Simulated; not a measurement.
# 3-layer 1T-MnSSe (AA) in a perpendicular field, part 2 of 4

What dipole does a perpendicular field induce in the 3-layer 1T-MnSSe (AA)? A positive field points along +c.

Plane-wave DFT, PBE+U-D3(BJ), built-in PAW (the session's first sound run).

So far. Step 2 (Relaxing the slab): The lattice constant a goes from 3.408 to 3.486 Å.

**3. Single point, field 0**

A sawtooth potential applies the field, turning back in the middle of the vacuum. With the dipole correction the typed value is the field outside the slab. The induced dipole is small, so the SCF threshold is tight.

The cell differs from the one that the last finished run ended in (c 59.578 → 31.506 Å).

input.yaml reads:

```yaml
crystal:
  lattice:
    - [3.4855086594, 0.0, 0.0]
    - [-1.7427543297, 3.0185390441, 0.0]
    - [0.0, 0.0, 31.5057120292]
  atoms:
    - { symbol: Se, position: [0.6666666667, 0.3333333333, 0.2856624853], spin: -0.22 }
    - { symbol: Mn, position: [0.0, 0.0, 0.3326553151], spin: 3.29 }
    - { symbol: S, position: [0.3333333333, 0.6666666667, 0.3724144153], spin: -0.16 }
    - { symbol: Se, position: [0.6666666667, 0.3333333333, 0.4569325145], spin: -0.24 }
    - { symbol: Mn, position: [0.0, 0.0, 0.5035751359], spin: 3.29 }
    - { symbol: S, position: [0.3333333333, 0.6666666667, 0.5432374387], spin: -0.16 }
    - { symbol: Se, position: [0.6666666667, 0.3333333333, 0.6280890097], spin: -0.24 }
    - { symbol: Mn, position: [0.0, 0.0, 0.6745788911], spin: 3.26 }
    - { symbol: S, position: [0.3333333333, 0.6666666667, 0.7143375147], spin: -0.15 }
magnetization:
  spin_polarized: true
kpoints:
  mp_grid: { grid: [18, 18, 1] }
  band_path:
    path: [[0, 0, 0], [0.5, 0, 0], [0.33333333, 0.33333333, 0], [0, 0, 0]]
    npoints: 16
hamiltonian:
  xc: pbe
  dispersion: d3bj
  hubbard: { sites: [{ species: Mn, l: d, u_eff: 2.0 }] }
scf:
  occupations: { method: fermi_dirac, width: 0.02585 }
  convergence: { dr2_threshold: 1.0e-10 }
efield:
  axis: 3
  dipole_correction: true
  ramp_position: 0.97
  ramp_width: 0.06
  amplitude: 0
output:
  dos: { projected: true, e_range: [-6, 5] }
  bader: true
  write_potential: true
  write_density: true
  volumetric_format: npy
  elf: true
```

Started as:

```sh
dft run input.yaml --threads 4 --pin off --max-ram 12288MiB --backend cpu --events-out ev --progress --plain --runs-dir out
```

Numbers of over 12 decimals in the logs are rounded to 6 here.

Output:

```text
[...]
Crystal: 9 atoms, lattice volume = 331.476 Å³
Basis set: ecut = 420 eV, 6435 PW (Γ)
Bands: 74, of which v1, the nominal top of the filled ones, is band 56 counted from 1 (55 counted from 0)
Symmetry: 6 space group operations
k-points: 37 of 324 (time reversal used)
[...]
Starting moments: Σ|m| = 11.01 μB on 9 of 9 sites
[...]
SCF iter   1: F=—  HF=-30812.207045 eV  |F-HF|=—  |Δ(HF+E_count)|=         —  Δρ=2.12e-2 (↑2.12e-2 ↓2.09e-2)  dr2=3.84e0  dr2_m=1.03e0  M=9.220 μB ∫|m|=11.805 μB  β_m=1.00  ethr=3.10e-3  p=-0.000 e·Å  D=-7.63e-8 V/Å  ΔV_dip=0.00 eV  dr2_dipole=1.13e0  V_vac-E_F(+/−)=6.60/6.60 eV  ⟨swp⟩=9.5  Hψ=25045  notcnv=0  defer=21
efield: sawtooth ramp at fractional position 0.9700 (set: `efield.ramp_position`, or a place that a band, a saddle search or an elastic batch's reference lends), width 0.0600; the density the first Hamiltonian is built on has a dipole p = -0.000 e·Å; the dipole correction subtracts the counter field D = -7.63e-8 V/Å, which shifts the + side's vacuum level by +0.00 eV against the − side's; the planar-averaged density in the ramp window peaks in size at 1.5e-5 e/Å³
[...]
SCF iter   2: F=—  HF=-30812.638606 eV  |F-HF|=—  |Δ(HF+E_count)|=   4.32e-1  Δρ=8.88e-3 (↑7.76e-3 ↓8.88e-3)  dr2=2.03e0  dr2_m=1.81e-2  M=9.068 μB ∫|m|=12.355 μB  β_m=1.00  ethr=3.10e-3  p=-0.000 e·Å  D=-1.42e-7 V/Å  ΔV_dip=0.00 eV  dr2_dipole=6.07e-1  V_vac-E_F(+/−)=6.53/6.53 eV  ⟨swp⟩=2.0  Hψ=6945  notcnv=0  defer=733  κ⁻¹=1.0e0(r=1)
[...]
SCF iter   7: F=—  HF=-30813.440734 eV  |F-HF|=—  |Δ(HF+E_count)|=   9.24e-2  Δρ=4.29e-3 (↑4.29e-3 ↓1.95e-3)  dr2=9.34e-1  dr2_m=6.02e-3  M=9.028 μB ∫|m|=12.546 μB  β_m=1.20  ethr=1.15e-4  p=-0.008 e·Å  D=-4.17e-3 V/Å  ΔV_dip=0.13 eV  dr2_dipole=3.26e-2  V_vac-E_F(+/−)=5.67/5.54 eV  ⟨swp⟩=3.6  Hψ=7346  notcnv=0  defer=763  κ⁻¹=1.0e0(r=1)
density mixer auto → broyden: no gap read (density of states about μ 0.65 of a free-electron gas's, 76 screened modes)
SCF iter   8: F=—  HF=-30813.388537 eV  |F-HF|=—  |Δ(HF+E_count)|=   5.22e-2  Δρ=1.59e-3 (↑1.59e-3 ↓1.00e-3)  dr2=1.43e-1  dr2_m=7.53e-4  M=9.020 μB ∫|m|=12.550 μB  β_m=1.20  ethr=1.15e-4  p=-0.034 e·Å  D=-1.85e-2 V/Å  ΔV_dip=0.58 eV  dr2_dipole=8.85e-3  V_vac-E_F(+/−)=6.02/5.43 eV  ⟨swp⟩=2.9  Hψ=7441  notcnv=0  defer=737  κ⁻¹=3.5e-2(r=2)
[...]
SCF iter  34: F=-30813.424220 eV  HF=-30813.424220 eV  |F-HF|=7.28e-12  |Δ(HF+E_count)|=  3.64e-11  Δρ=2.92e-8 (↑2.92e-8 ↓1.64e-8)  dr2=1.49e-11  dr2_m=7.11e-13  M=9.019 μB ∫|m|=12.368 μB  ethr=1.00e-12  p=-0.037 e·Å  D=-2.04e-2 V/Å  ΔV_dip=0.64 eV  dr2_dipole=3.61e-12  V_vac-E_F(+/−)=5.82/5.18 eV  ⟨swp⟩=1.1  Hψ=10688  notcnv=0
[...]
SCF 1 converged in 34 iterations: F = -30813.424220 eV  dr2 = 1.49e-11
[...]
this state was not tested for a lower state beside it, because the mixer in use, unlike msr1, does not test its closes by its own steps (another_mixer; see scf.mixing.algorithm and scf.lower_state_search)
NSCF: frozen V_eff on 49 k-points
efield: sawtooth ramp at fractional position 0.9700 (kept from the solve that this one continues, or follows in the run), width 0.0600; the density the first Hamiltonian is built on has a dipole p = -0.037 e·Å; the dipole correction subtracts the counter field D = -2.04e-2 V/Å, which shifts the + side's vacuum level by +0.64 eV against the − side's; the planar-averaged density in the ramp window peaks in size at 1.5e-5 e/Å³
SCF converged after 34 iterations
[...]
Magnetization: 9.0187 μB (60.0094 up, 50.9906 down)
Absolute magnetization: 12.3241 μB (∫|ρ↑−ρ↓|, with the PAW one-centre terms)
[...]
Per-site moments (μB) at R_I (Å): [(-0.216872, 1.030556), (3.287946, 0.977781), (-0.158340, 0.977781), (-0.244625, 1.027866), (3.289119, 0.977117), (-0.157397, 0.977117), (-0.239028, 1.026696), (3.258114, 0.977778), (-0.155879, 0.977778)]
Free energy (F): -30813.424220 eV
[...]
Internal energy: -30813.417452 eV  (E = F + TS)
E sigma→0 (E₀):  -30813.420836 eV
Entropy (-TS):   -0.006768 eV (-0.752 meV/atom)
Fermi energy:    2.230090 eV
Dipole field:    D = -0.020451 V/Å  (p = -0.037463 e·Å, saw-weighted, corrected)
Work function:   Φ+ = 5.8246 eV   Φ− = 5.1802 eV
Levels:          The Fermi level and band energies are counted from a zero that moves with the ramp; work functions are not
[...]
--- Band table (eV; the first three rows and the last of 74) ---
  k-point 0 ↑: bands = [... 52 lower, 1.6809, 2.1269, 2.1269, 2.2606, 2.2606, 2.3937, 2.3937, 2.6244, ... 14 higher]
  k-point 1 ↑: bands = [... 52 lower, 1.5506, 2.0064, 2.0801, 2.1615, 2.2218, 2.2336, 2.3583, 2.6860, ... 14 higher]
  k-point 2 ↑: bands = [... 52 lower, 1.2764, 1.5381, 1.8005, 1.9421, 2.1016, 2.1861, 2.2468, 2.5671, ... 14 higher]
  k-point 36 ↓: bands = [... 52 lower, 3.8186, 3.8781, 3.9588, 4.0379, 4.0630, 4.0784, 4.1443, 4.2603, ... 14 higher]
Occupation matrices written to <dir>
--- Bader charges: 9 sites ---
  site symbol  charge [e]  shift [e]    m [muB]
     0     Se     -0.4951     0.0012    -0.2964
     1     Mn      1.1517     0.0017     3.4947
     2      S     -0.6973     0.0005    -0.1613
     3     Se     -0.4388     0.0011    -0.3299
     4     Mn      1.1401     0.0017     3.4959
     5      S     -0.7003     0.0005    -0.1593
     6     Se     -0.4388     0.0011    -0.3245
     7     Mn      1.1485     0.0017     3.4632
     8      S     -0.6699     0.0005    -0.1638
  estimated error of the sums over rays = 7.0e-4 e
```

It took 3.7 min on 4 threads of Arm Neoverse V1, shared host; peak memory 2.4 GiB; 15 min of CPU time.

Reading the cycles: dr2 is the Hartree energy of the density residual (eV), the measure of convergence; HF is the Harris–Foulkes estimate of the energy, which meets the free energy F at convergence.

This step gave:

| Quantity | Value |
| --- | --- |
| energy at zero smearing | -30813.4208 eV |
| total moment | 9.019 μB |
| work function, upper face | 5.825 eV |
| work function, lower face | 5.180 eV |
| dipole along the normal | -0.03746 e·Å |
| step between the vacuum levels | 0.6443 eV |

Running mean over a fixed 2.8 Å (it still follows the layers) of the planar mean; the ramp of the sawtooth is left out. Table of electron's electrostatic potential energy less the Fermi level by z:

| z (Å) | electron's electrostatic potential energy less the Fermi level (eV) |
| --- | --- |
| 4 | 5.18 |
| 5 | 5.18 |
| 6 | 5.13 |
| 7 | 4.23 |
| 8 | 1.08 |
| 9 | -3.06 |
| 10 | -6.47 |
| 11 | -6.80 |
| 12 | -2.99 |
| 13 | -0.828 |
| 14 | -1.51 |
| 15 | -5.76 |
| 16 | -7.07 |
| 17 | -4.74 |
| 18 | -1.23 |
| 19 | -0.609 |
| 20 | -4.20 |
| 21 | -6.73 |
| 22 | -6.09 |
| 23 | -1.23 |
| 24 | 3.36 |
| 25 | 5.67 |
| 26 | 5.82 |
| 27 | 5.82 |
| 28 | 5.82 |

The density of states has structure finer than the step of the table below, so its rows give means over 0.25 eV, whole bins alone (the curve runs from -6 to 1.99 eV). Peaks (eV: height): total -4.460: 23.4, -4.150: 14.4, -3.880: 15.0, -2.800: 15.4, 1.200: 14.0, 1.360: 14.2, 1.770: 15.6; up -5.090: 9.52, -4.950: 8.80, -4.460: 15.6, -4.320: 10.4, -3.880: 12.2, -3.330: 10.9, -3.190: 9.40; down -4.460: 7.84, -4.150: 6.62, -2.830: 11.4, -2.770: 12.3, -2.690: 11.0, -2.500: 8.18, 1.770: 15.4.

The density of states by energy, zero at the Fermi level; means over each step; values in states/eV a cell:

```csv
energy (eV),total,up,down
-5.75,3.61,3.45,0.164
-5.50,5.34,3.96,1.38
-5.25,6.33,4.10,2.23
-5.00,9.89,6.42,3.47
-4.75,10.3,6.16,4.13
-4.50,12.9,9.31,3.60
-4.25,10.2,7.14,3.05
-4.00,11.2,8.36,2.83
-3.75,8.18,6.10,2.08
-3.50,6.33,3.12,3.21
-3.25,10.5,7.37,3.15
-3.00,10.8,5.44,5.38
-2.75,11.6,3.11,8.52
-2.50,8.40,3.64,4.75
-2.25,7.38,3.42,3.97
-2.00,7.69,3.10,4.59
-1.75,8.13,3.95,4.18
-1.50,7.30,3.99,3.32
-1.25,5.89,3.02,2.87
-1.00,4.32,2.43,1.89
-0.75,3.58,2.01,1.57
-0.50,2.52,1.60,0.915
-0.25,2.44,1.74,0.705
0.00,2.65,2.35,0.301
0.25,2.33,2.33,0
0.50,3.45,3.45,0
0.75,3.54,3.44,0.103
1.00,7.09,3.99,3.10
1.25,12.2,6.37,5.82
1.50,7.11,2.63,4.48
1.75,10.6,0.386,10.2
```

Projected DOS per atom over height of the atomic layer and energy from the Fermi level. Layers: Se Mn S Se Mn S Se Mn S from below.

Ten even steps from '_' (0.08 states/eV) to '@' (3.75 states/eV), each cell a mean:
```
__@@____%%____##__
..==__..==....==..
..==....==....--..
......______..__..
__________________
__________________
__________________
..__________..__..
..__....__....__..
::__::::__::::__::
--..::::..::::..::
--....::....::....
::....::..::::::--
::--==::----::----
..==::::==::..--..
..::....--....==..
..**....++....**::
::++::..++....++::
::==::::==::::--..
..--::::::::::--..
__..............__
__..____..________
```
Columns: height of the atomic layer (Å) from 9 to 22.5 (not evenly spaced); rows upwards: energy from the Fermi level (eV) from -5.96 to 1.96.

Projected DOS per atom, spin up over height of the atomic layer and energy from the Fermi level. Layers: Se Mn S Se Mn S Se Mn S from below.

Ten even steps from '0' (0.01 states/eV) to '9' (2.17 states/eV), each cell a mean:
```
000000000
101212312
212312312
212101212
111101001
101101001
001001001
101001101
101101102
202202202
202112212
211111111
111111111
131131241
161161151
040050060
191191191
182192192
271161151
152142142
021121121
021121110
```
Columns: height of the atomic layer (Å) from 9 to 22.5 (not evenly spaced); rows upwards: energy from the Fermi level (eV) from -5.96 to 1.96.

Projected DOS per atom, spin down over height of the atomic layer and energy from the Fermi level. Layers: Se Mn S Se Mn S Se Mn S from below.

Ten even steps from '_' (0.00 states/eV) to '@' (3.74 states/eV), each cell a mean:
```
__@@____%%____##__
__--____--____==__
__--____--____--__
__________________
__________________
__________________
__________________
__________________
____________..____
..__....__....__..
::__....__....__..
..__....____..__..
..__....__......::
....--....::....::
____....__..____..
__________..____..
..____..__....__..
..__..______..__..
..__....__....__..
____....__....____
__________________
__________________
```
Columns: height of the atomic layer (Å) from 9 to 22.5 (not evenly spaced); rows upwards: energy from the Fermi level (eV) from -5.96 to 1.96.

Deep bands are left out, so band numbers here count from the lowest band kept and differ from the log's. Electronic bands along the path, in eV, zero at the Fermi level; # counts the bands kept:

```
  point  up #24  up #25  up #26  up #27  down #14  down #16  down #17  down #18
      Γ    0.03    0.16    0.16    0.39     -0.08     -0.07      0.01      0.01
halfway   -0.95   -0.76   -0.60   -0.45     -1.39     -1.10     -1.01     -0.60
      M   -1.85   -1.83   -1.67   -1.31     -1.98     -1.81     -1.71     -1.48
halfway   -2.23   -1.83   -1.64   -1.57     -2.40     -2.17     -1.99     -1.73
      K   -2.38   -2.22   -2.10   -1.89     -2.62     -2.23     -2.11     -1.93
halfway   -1.50   -1.09   -0.74   -0.32     -1.85     -1.30     -1.08     -0.90
      Γ    0.03    0.16    0.16    0.39     -0.08     -0.07      0.01      0.01
```

Spin density in the ca plane at fractional y = 0.000, with atoms of Mn within 0.2 Å of it.

Values in e/Å³, 5 rows by 16 columns, each cell a mean:
```
0.0 0.0 0.0 0.0 0.0 0.0 0.0 0.0 1.0 1.1 0.0 0.0 0.0 0.2 1.8 0.1
0.0 0.0 0.0 0.0 0.0 0.0 0.0 0.0 0.1 0.1 0.0 0.0 0.0 0.0 0.1 0.0
0.0 0.0 0.0 0.0 0.0 0.0 0.0 0.0 0.0 0.0 0.0 0.0 0.0 0.0 0.0 0.0
0.0 0.0 0.0 0.0 0.0 0.0 0.0 0.0 0.1 0.1 0.0 0.0 0.0 0.0 0.2 0.0
0.0 0.0 0.0 0.0 0.0 0.0 0.0 0.0 1.7 1.8 0.0 0.0 0.0 0.4 3.0 0.2
```
Columns run along c (16.0 Å, from fractional 0.06 to 0.56 of the cell), rows up along a (3.5 Å). Atoms in or near the plane, at fractional coordinates: Mn at (0.33, 0.00), Mn at (0.50, 0.00).

ELF of down spins in the ca plane at fractional y = 0.000, with atoms of Mn within 0.2 Å of it. It is the smooth field of the valence electrons, not physical close to the nuclei.

Ten even steps from '0' (0.00) to '9' (0.90), each cell a mean:
```
00000000000000000001111799400000001101898300
00000000000000000123442243124310013441243134
00000000000000002456776201477630146775201577
00000000000000014678887423788741267887424788
00000000000000024688887424788851268887424788
00000000000000013577887312688741157886313788
00000000000000001245664111256420035663111256
00000000000000000011221587312100002221686212
00000000000000000000101899500000000102899400
```
Columns run along c (16.0 Å, from fractional 0.06 to 0.56 of the cell), rows up along a (3.5 Å). Atoms in or near the plane, at fractional coordinates: Mn at (0.33, 0.00), Mn at (0.50, 0.00).

Valence density in the ca plane at fractional y = 0.000, with atoms of Mn within 0.2 Å of it. It is the smooth field of the valence electrons, not physical close to the nuclei.

Ten steps, logarithmic in the rise over the least value, from '0' (0 e/Å³) to '9' (24 e/Å³), each cell a mean:
```
00000000000000000000013798510000000013798410
00000000000000000000112354211000000112454211
00000000000000000001111111111100001111111111
00000000000000000011221111122110011221111122
00000000000000000011221111122110012221111122
00000000000000000011121111111100011211111121
00000000000000000001111232211000001111232211
00000000000000000000012576410000000112576310
00000000000000000000013799620000000014898510
```
Columns run along c (16.0 Å, from fractional 0.06 to 0.56 of the cell), rows up along a (3.5 Å). Atoms in or near the plane, at fractional coordinates: Mn at (0.33, 0.00), Mn at (0.50, 0.00).

The work function of the upper face is 5.82 eV.

**4. Single point, field 0.03 V/Å**

input.yaml, as its differences from that of step 3:

```diff
@@ -34,6 +34,4 @@
   ramp_width: 0.06
-  amplitude: 0
+  amplitude: 0.03
 output:
-  dos: { projected: true, e_range: [-6, 5] }
-  bader: true
   write_potential: true
@@ -41,2 +39 @@
   volumetric_format: npy
-  elf: true
```

Output:

```text
[...]
Crystal: 9 atoms, lattice volume = 331.476 Å³
Basis set: ecut = 420 eV, 6435 PW (Γ)
Bands: 74, of which v1, the nominal top of the filled ones, is band 56 counted from 1 (55 counted from 0)
Symmetry: 6 space group operations
k-points: 37 of 324 (time reversal used)
[...]
Starting moments: Σ|m| = 11.01 μB on 9 of 9 sites
[...]
k-point 1 ↑: bands = [... 52 lower, 1.5495, 2.0046, 2.0786, 2.1604, 2.2201, 2.2337, 2.3585, 2.6850, ... 14 higher]
  k-point 2 ↑: bands = [... 52 lower, 1.2751, 1.5359, 1.8016, 1.9406, 2.1000, 2.1848, 2.2468, 2.5662, ... 14 higher]
  k-point 36 ↓: bands = [... 52 lower, 3.8171, 3.8781, 3.9577, 4.0363, 4.0618, 4.0770, 4.1433, 4.2576, ... 14 higher]
Occupation matrices written to <dir>
[key lines of the parts left out:]
SCF converged after 32 iterations
Magnetization: 9.0188 μB (60.0094 up, 50.9906 down)
Free energy (F): -30813.423505 eV
Fermi energy:    2.228823 eV
Dipole field:    D = -0.005577 V/Å  (p = -0.010217 e·Å, saw-weighted, corrected)
```

Run time: 3 min. Hardware: 4 threads; peak memory 2.4 GiB; 12 min of CPU time.

The dipole is -0.0102 e·Å, 0.0272 e·Å from its value without field.

**5. Atoms held, field -0.03 V/Å**

input.yaml, as its differences from that of step 4:

```diff
@@ -34,3 +34,3 @@
   ramp_width: 0.06
-  amplitude: 0.03
+  amplitude: -0.03
 output:
```

Output:

```text
[...]
Crystal: 9 atoms, lattice volume = 331.476 Å³
Basis set: ecut = 420 eV, 6435 PW (Γ)
Bands: 74, of which v1, the nominal top of the filled ones, is band 56 counted from 1 (55 counted from 0)
Symmetry: 6 space group operations
k-points: 37 of 324 (time reversal used)
[...]
Starting moments: Σ|m| = 11.01 μB on 9 of 9 sites
[...]
k-point 1 ↑: bands = [... 52 lower, 1.5515, 2.0081, 2.0816, 2.1625, 2.2235, 2.2335, 2.3581, 2.6870, ... 14 higher]
  k-point 2 ↑: bands = [... 52 lower, 1.2777, 1.5402, 1.7994, 1.9436, 2.1032, 2.1873, 2.2467, 2.5681, ... 14 higher]
  k-point 36 ↓: bands = [... 52 lower, 3.8200, 3.8781, 3.9599, 4.0394, 4.0643, 4.0797, 4.1453, 4.2630, ... 14 higher]
Occupation matrices written to <dir>
[key lines of the parts left out:]
SCF converged after 31 iterations
Magnetization: 9.0186 μB (60.0093 up, 50.9907 down)
Free energy (F): -30813.425752 eV
Fermi energy:    2.231301 eV
Dipole field:    D = -0.035323 V/Å  (p = -0.064706 e·Å, saw-weighted, corrected)
```

The job ended after 3 min (4 threads; peak memory 2.4 GiB).

The dipole is -0.0647 e·Å, -0.0272 e·Å from its value without field.

**6. Atoms held, field 0.15 V/Å**

input.yaml, as its differences from that of step 5:

```diff
@@ -32,5 +32,5 @@
   dipole_correction: true
-  ramp_position: 0.97
-  ramp_width: 0.06
-  amplitude: -0.03
+  ramp_position: 0.9603
+  ramp_width: 0.0746
+  amplitude: 0.15
 output:
```

Output:

```text
[...]
Crystal: 9 atoms, lattice volume = 331.476 Å³
Basis set: ecut = 420 eV, 6435 PW (Γ)
Bands: 74, of which v1, the nominal top of the filled ones, is band 56 counted from 1 (55 counted from 0)
Symmetry: 6 space group operations
k-points: 37 of 324 (time reversal used)
[...]
Starting moments: Σ|m| = 11.01 μB on 9 of 9 sites
[...]
k-point 1 ↑: bands = [... 52 lower, 1.5522, 2.0040, 2.0790, 2.1627, 2.2199, 2.2407, 2.3659, 2.6876, ... 14 higher]
  k-point 2 ↑: bands = [... 52 lower, 1.2766, 1.5339, 1.8126, 1.9412, 2.1001, 2.1865, 2.2537, 2.5690, ... 14 higher]
  k-point 36 ↓: bands = [... 52 lower, 3.8183, 3.8847, 3.9597, 4.0363, 4.0642, 4.0783, 4.1461, 4.2536, ... 14 higher]
Occupation matrices written to <dir>
[key lines of the parts left out:]
SCF converged after 36 iterations
Magnetization: 9.0193 μB (60.0097 up, 50.9903 down)
Free energy (F): -30813.428819 eV
Fermi energy:    2.230440 eV
Dipole field:    D = 0.053932 V/Å  (p = 0.098796 e·Å, saw-weighted, corrected)
```

Wall time 3.3 min (4 threads); peak memory 2.4 GiB.

The dipole is 0.0988 e·Å, 0.136 e·Å from its value without field.

**7. Single point, field 0.25 V/Å**

input.yaml, as its differences from that of step 6:

```diff
@@ -34,3 +34,3 @@
   ramp_width: 0.0746
-  amplitude: 0.15
+  amplitude: 0.25
 output:
```

Output:

```text
[...]
Crystal: 9 atoms, lattice volume = 331.476 Å³
Basis set: ecut = 420 eV, 6435 PW (Γ)
Bands: 74, of which v1, the nominal top of the filled ones, is band 56 counted from 1 (55 counted from 0)
Symmetry: 6 space group operations
k-points: 37 of 324 (time reversal used)
[...]
Starting moments: Σ|m| = 11.01 μB on 9 of 9 sites
[...]
k-point 1 ↑: bands = [... 52 lower, 1.5515, 2.0006, 2.0764, 2.1615, 2.2168, 2.2439, 2.3693, 2.6870, ... 14 higher]
  k-point 2 ↑: bands = [... 52 lower, 1.2749, 1.5295, 1.8188, 1.9386, 2.0973, 2.1849, 2.2566, 2.5684, ... 14 higher]
  k-point 36 ↓: bands = [... 52 lower, 3.8164, 3.8873, 3.9583, 4.0329, 4.0639, 4.0765, 4.1455, 4.2474, ... 14 higher]
Occupation matrices written to <dir>
[key lines of the parts left out:]
SCF converged after 33 iterations
Magnetization: 9.0198 μB (60.0099 up, 50.9901 down)
Free energy (F): -30813.443242 eV
Fermi energy:    2.228821 eV
Dipole field:    D = 0.103542 V/Å  (p = 0.189674 e·Å, saw-weighted, corrected)
```

It took 3.3 min on 4 threads; peak memory 2.4 GiB.

The dipole is 0.190 e·Å, 0.227 e·Å from its value without field.

(Part 2 of 4 ends here.)

[Logs are printed without paths, hosts, clocks, repeated set-up lines and the standing remarks that a program may print on its own settings, such as how far it seeks lower states.]

[Hosts, paths, dates, database ids (printed as entryN), source tags and the programs' standing remarks are cut or masked in the printed files.]

[Maps of the electrostatic potential energy from the program leave out the sawtooth potential of an applied field or a dipole correction, so their vacuum need not be flat; planar profiles and work functions include it.]
